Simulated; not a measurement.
# ZrSe2 (1T monolayer): band gap by G0W0 on LDA

Wanted: the fundamental gap of ZrSe2 (1T monolayer) with a many-body correction, and what it costs.

Main program and level: unnamed code; LDA, then G0W0 on it, plane waves, PAW.

This is a report of a sequence of runs, with most program output left out.

## Step 1: The starting structure

The cell holds 3 atoms: 1 Zr and 2 Se. Its edges and angles: a = 3.790 Å, b = 3.790 Å, c = 33.500 Å, α = 90.0°, β = 90.0°, γ = 120.0°. Vacuum lies along c.

The start is a generated structure, not a measured one. The Coulomb interaction is cut off across the vacuum.

## Step 2: Relaxation

A relaxation at this level of theory: leftover forces would pass straight into the levels.

This step: DFT, LDA, plane waves, PAW; PAW set soft_1.

input.yaml

```yaml
crystal:
  lattice:
    - [3.79, 0.0, 0.0]
    - [-1.895, 3.2822362803, 0.0]
    - [0.0, 0.0, 33.5]
  atoms:
    - { symbol: Zr, position: [0.0, 0.0, 0.5] }
    - { symbol: Se, position: [0.3333333333, 0.6666666667, 0.5471641791] }
    - { symbol: Se, position: [0.6666666667, 0.3333333333, 0.4528358209] }
  periodic: [true, true, false]
kpoints:
  mp_grid: { grid: [6, 6, 1] }
hamiltonian:
  xc: lda
  pseudopotentials: { kind: paw, paw: { folder: soft_1 }, xc_functional: pbe }
scf:
  occupations: { method: fermi_dirac, width: 0.02 }
relax:
  f_tol: 0.01
  max_steps: 100
  cell: {}
output:
  write_density: true
  write_potential: true
  elf: true
  volumetric_format: npy
```

Command:

```console
$ dft run input.yaml --threads 4 --pin off --max-ram 17510MiB --backend cpu --events-out ev --progress --plain --runs-dir out
```

Elapsed: 7.1 s, on 4 threads of Arm Neoverse V2, shared host; peak memory 0.71 GiB; 24 s of CPU time.

Relaxation path:

```csv
step,energy less that of the first step (eV),largest force component (eV/Å),volume (Å³)
1,0.0000,0.5021,416.73
2,0.0753,1.1750,404.93
3,-0.0481,0.0466,403.72
4,-0.0489,0.0050,401.12
5*,-0.0486,0.0052,401.12
```

Relaxation steps marked * repeat the geometry before them on a plane-wave basis chosen anew for their cell, so energy and pressure can jump there. Relaxation step 2 was tried and not accepted.

The run keeps the 12 symmetry operations that it works with, so distortions that break them were not tested.

```csv
cell as run,before,after,change
a (Å),3.790,3.718,-1.9 %
b (Å),3.790,3.718,-1.9 %
```

The atoms that moved most (Å, along periodic axes as changes of fractional coordinates times the final cell, across vacuum about the mean position):

```csv
atom,dx,dy,dz,length
Se3,0.000,0.000,0.018,0.018
Se2,0.000,0.000,-0.018,0.018
```

The relaxed structure:

```cif
data_structure
_symmetry_space_group_name_H-M 'P 1'
_symmetry_Int_Tables_number 1
_cell_length_a 3.7183
_cell_length_b 3.7183
_cell_length_c 33.5000
_cell_angle_alpha 90.000
_cell_angle_beta 90.000
_cell_angle_gamma 120.000
_cell_volume 401.12
loop_
_atom_site_label
_atom_site_type_symbol
_atom_site_fract_x
_atom_site_fract_y
_atom_site_fract_z
_atom_site_occupancy
Zr1 Zr 0.00000 0.00000 0.50000 1
Se2 Se 0.33333 0.66667 0.54661 1
Se3 Se 0.66667 0.33333 0.45339 1
```

## Step 3: Bands along the symmetry lines

Levels along a band path, at the cheap level, show where the edges lie and whether the meshes to come will hold them.

The cell differs from the one that the last finished run ended in (c 33.500 → 29.400 Å).

input.yaml

```yaml
crystal:
  lattice:
    - [3.7183383315, 0.0, 0.0]
    - [-1.8591691658, 3.220175455, 0.0]
    - [0.0, 0.0, 29.4]
  atoms:
    - { symbol: Zr, position: [0.0, 0.0, 0.5] }
    - { symbol: Se, position: [0.3333333333, 0.6666666667, 0.5531124718] }
    - { symbol: Se, position: [0.6666666667, 0.3333333333, 0.4468875282] }
  periodic: [true, true, false]
kpoints:
  mp_grid: { grid: [6, 6, 1] }
  band_path:
    path:
      - [0, 0, 0]
      - [0.5, 0, 0]
      - [0.3333333333333, 0.3333333333333, 0]
      - [0, 0, 0]
    npoints: 10
hamiltonian:
  xc: lda
  pseudopotentials: { kind: paw, paw: { folder: soft_1 }, xc_functional: pbe }
scf:
  occupations: { method: fermi_dirac, width: 0.02 }
  n_extra_bands: 5
output:
  eigenvalues: true
  forces: true
  stress: true
  write_density: true
  write_potential: true
  elf: true
  volumetric_format: npy
```

The job ended after 2.8 s (4 threads; peak memory 0.65 GiB).

This step gave:

```yaml
filled_bands: 22
gap: 0.2935 eV
valence_top_at: Γ
conduction_bottom_at: M
least_direct_gap: 1.0000 eV
cell_height: 29.40 Å
thickness_between_outer_atoms: 3.123 Å
ionisation_potential_top_face: 5.681 eV
electron_affinity_top_face: 5.387 eV
```

The gap is indirect, with the least direct gap 0.71 eV higher.

The electronic bands at the labelled points (eV, zero at the top of the highest nominally filled band):

```csv
point,band 19,band 20,band 21,band 22,band 23,band 24,band 25,band 26
Γ,-2.67,-1.31,0.00,0.00,1.00,1.00,1.60,4.50
halfway,-2.74,-2.48,-1.05,-0.88,0.70,2.21,2.43,3.72
M,-2.77,-2.62,-1.61,-1.10,0.29,2.63,3.03,4.96
halfway,-2.69,-2.54,-2.20,-1.69,1.13,2.60,2.72,4.24
K,-3.66,-2.27,-2.27,-2.12,1.80,2.41,2.41,4.53
halfway,-3.06,-2.24,-1.88,-0.89,1.30,1.73,2.78,3.81
Γ,-2.67,-1.31,0.00,0.00,1.00,1.00,1.60,4.50
```

Valence density in the ca plane at fractional y = 0.000, with atoms of Zr within 0.2 Å of it. It is the smooth field of the valence electrons, not physical close to the nuclei.

Values in e/Å³, 6 rows by 16 columns, each cell a mean:
```
0.0 0.0 0.0 0.0 0.0 0.0 0.0 0.1 2.3 2.3 0.1 0.0 0.0 0.0 0.0 0.0
0.0 0.0 0.0 0.0 0.0 0.0 0.1 0.2 0.5 0.5 0.2 0.1 0.0 0.0 0.0 0.0
0.0 0.0 0.0 0.0 0.0 0.0 0.1 0.4 0.2 0.2 0.4 0.1 0.0 0.0 0.0 0.0
0.0 0.0 0.0 0.0 0.0 0.0 0.1 0.3 0.2 0.2 0.3 0.1 0.0 0.0 0.0 0.0
0.0 0.0 0.0 0.0 0.0 0.0 0.1 0.2 0.9 0.9 0.2 0.1 0.0 0.0 0.0 0.0
0.0 0.0 0.0 0.0 0.0 0.0 0.0 0.1 2.7 2.7 0.1 0.0 0.0 0.0 0.0 0.0
```
Columns run along c (16.0 Å, from fractional 0.20 to 0.75 of the cell), rows up along a (3.7 Å). Atoms in or near the plane, at fractional coordinates: Zr at (0.50, 0.00).

Electrostatic potential energy in the ca plane at fractional y = 0.000, with atoms of Zr within 0.2 Å of it. With pseudopotentials it is smooth inside the atoms' cores, unlike the true potential.

Ten even steps from '0' (-44 eV) to '9' (0 eV), each cell a mean:
```
99999999999999999999872000058999999999999999
99999999999999999999985100378999999999999999
99999999999999999999887655788999999999999999
99999999999999999998888888888899999999999999
99999999999999999998788999888889999999999999
99999999999999999998888888888889999999999999
99999999999999999999888777888899999999999999
99999999999999999999986322578999999999999999
99999999999999999999873000168999999999999999
99999999999999999999871000048999999999999999
```
Columns run along c (16.0 Å, from fractional 0.20 to 0.75 of the cell; values clipped at the 3rd and 97th percentile), rows up along a (3.7 Å). Atoms in or near the plane, at fractional coordinates: Zr at (0.50, 0.00).

## Step 4: The quasiparticle correction

G0W0 replaces the xc potential by the self-energy, built once from these orbitals. Only a window of levels is corrected, while the sums run over the empty bands that the input names. This step takes PAW set soft_1 files.

This step: G0W0 on LDA, plane waves, PAW; PAW set soft_1.

input.yaml, the sections that differ from step 3:

```yaml
kpoints:
  mp_grid: { grid: [6, 6, 1] }
scf:
  occupations: { method: fixed }
  convergence: { dr2_threshold: 1.0e-10 }
gw:
  n_empty_bands: 418
  ecut_chi: 65.0
  qp_bands: [v2, c2]
  qp_kpoints: band_edges
  screening: { model: contour_deformation }
# crystal, hamiltonian: as in step 3
# output: removed
```

Run time: 2.3 min. Hardware: 4 threads; peak memory 2.6 GiB; 8.9 min of CPU time.

Numbers from this step:

```yaml
bands_summed: 440
plane_waves_in_the_screening_matrix: 465
q_points_in_the_mesh: 36
g0w0_gap_on_the_mesh: 1.016 eV
k_of_the_valence_top: 0, 0, 0
k_of_the_conduction_bottom: 0, -0.5, 0
starting_gap_on_the_mesh: 0.2934 eV
z_at_the_valence_top: 0.6881
z_at_the_conduction_bottom: 0.6813
least_direct_g0w0_gap_on_the_computed_points: 1.827 eV
```

The gap on the mesh goes from 0.29 eV to 1.02 eV, a correction of +0.72 eV. Between the two edge states, bare exchange in place of the xc potential would open the gap by 6.14 eV, and correlation takes back 5.42 eV.

Limits: finite bands, cutoff and mesh; coarse mesh for a sheet; no spin-orbit coupling. v1 is the top filled band, c1 the lowest empty one. The levels before and after the correction (eV, zero at the valence-band top of each column):

```csv
,conduction bottom,valence top
Kohn-Sham,0.29,0.00
G0W0,1.02,0.00
```

```csv
,level,occupation,energy (eV)
Kohn-Sham,Γ v2-v1,2,0.000
Kohn-Sham,Γ c1-c2,0,1.000
Kohn-Sham,(0 -0.5 0) v2,2,-1.615
Kohn-Sham,(0 -0.5 0) v1,2,-1.102
Kohn-Sham,(0 -0.5 0) c1,0,0.293
Kohn-Sham,(0 -0.5 0) c2,0,2.633
G0W0,Γ v2-v1,2,0.000
G0W0,Γ c1-c2,0,1.827
G0W0,(0 -0.5 0) v2,2,-1.775
G0W0,(0 -0.5 0) v1,2,-1.211
G0W0,(0 -0.5 0) c1,0,1.016
G0W0,(0 -0.5 0) c2,0,3.534
```

The parts of the quasiparticle energy at the two band edges (eV; QP = start + Σx + Σc − Vxc):

```csv
run,edge,start,Σx,Σc,Vxc,Z,QP
G0W0,valence top,-5.68,-17.57,1.37,-16.13,0.69,-5.74
G0W0,conduction bottom,-5.39,-10.31,-4.04,-15.01,0.68,-4.73
```

## Step 5: What spin-orbit coupling does to the gap

The many-body steps leave out spin-orbit coupling, so its effect is taken from a two-component run, with twice the bands.

This step: DFT, LDA with spin-orbit coupling, plane waves, PAW; PAW set soft_1.

input.yaml

```yaml
crystal:
  lattice:
    - [3.7183383315, 0.0, 0.0]
    - [-1.8591691658, 3.220175455, 0.0]
    - [0.0, 0.0, 29.4]
  atoms:
    - { symbol: Zr, position: [0.0, 0.0, 0.5] }
    - { symbol: Se, position: [0.3333333333, 0.6666666667, 0.5531124718] }
    - { symbol: Se, position: [0.6666666667, 0.3333333333, 0.4468875282] }
  periodic: [true, true, false]
kpoints:
  mp_grid: { grid: [6, 6, 1] }
  band_path:
    path: [[0.0, 0.0, 0.0], [0.5, 0.0, 0.0], [0.3333333333, 0.3333333333, 0.0]]
    npoints: 1
hamiltonian:
  xc: lda
  pseudopotentials: { kind: paw_fr, paw: { folder: soft_1 }, xc_functional: pbe }
scf:
  occupations: { method: fermi_dirac, width: 0.02 }
  n_extra_bands: 10
magnetization:
  noncollinear: true
  spin_orbit: true
output:
  eigenvalues: true
  forces: true
  stress: true
```

Wall time 10 s (4 threads); peak memory 1.4 GiB; 40 s of CPU time.

Numbers from this step:

```yaml
gap: 0.1321 eV
valence_top_at: Γ
conduction_bottom_at: M
least_direct_gap: 0.8324 eV
cell_height: 29.40 Å
thickness_between_outer_atoms: 3.123 Å
ionisation_potential_top_face: 5.514 eV
electron_affinity_top_face: 5.382 eV
```

The gap stands −0.16 eV against LDA.

With spin-orbit coupling the LDA gap goes from 0.293 eV to 0.132 eV, a change of −0.161 eV, read at the same corners and edge points and on the mesh. Added to the G0W0 gap, 1.016 eV, it gives 0.855 eV.

## Step 6: What came out

| Item | Value |
| --- | --- |
| LDA gap | 0.29 eV, indirect |
| G0W0 gap on the mesh | 1.02 eV, from k = Γ to k = (0.000, -0.500, 0.000) |
| with the spin-orbit change | 0.85 eV |
| GW settings | 6×6×1 mesh, 418 empty bands, screening to 65 eV, PAW set soft_1 files |
| known limits | not at the basis limit; coarse mesh for a sheet |

**Reading.** G0W0 changes the gap by +0.72 eV, from 0.29 eV to 1.02 eV on the mesh: the valence edge shifts by −0.06 eV and the conduction edge by +0.66 eV on the run's own scale; in a sheet such absolute shifts are far from their band limit. Z is 0.69 and 0.68 at the edges. The GW step took 2.3 min, about 49 times the 2.8 s of the LDA step. The run is at finite bands, cutoff and mesh; with a second rung (194 bands and 36 eV gave 0.92 eV, 440 bands and 65 eV 1.02 eV), a line in one over the bands estimates the limit at 1.09 eV on this mesh. The mesh in the plane is coarse for a sheet; gap and any exciton binding can still move on denser ones.

[Paths, hosts, dates, memory and timing lines, banners, echoed tables and standing remarks are left out of the program output.]

[Logs are printed without paths, hosts, clocks, repeated set-up lines and the standing remarks that a program may print on its own settings, such as how far it seeks lower states.]

[Runs of the session that timed out or met a known fault of the program may be left out.]

[Cells called generated may have been cut or substituted from an entry of the Crystallography Open Database or the Materials Project.]

[Hosts, paths, dates, database ids (printed as entryN), source tags and the programs' standing remarks are cut or masked in the printed files.]
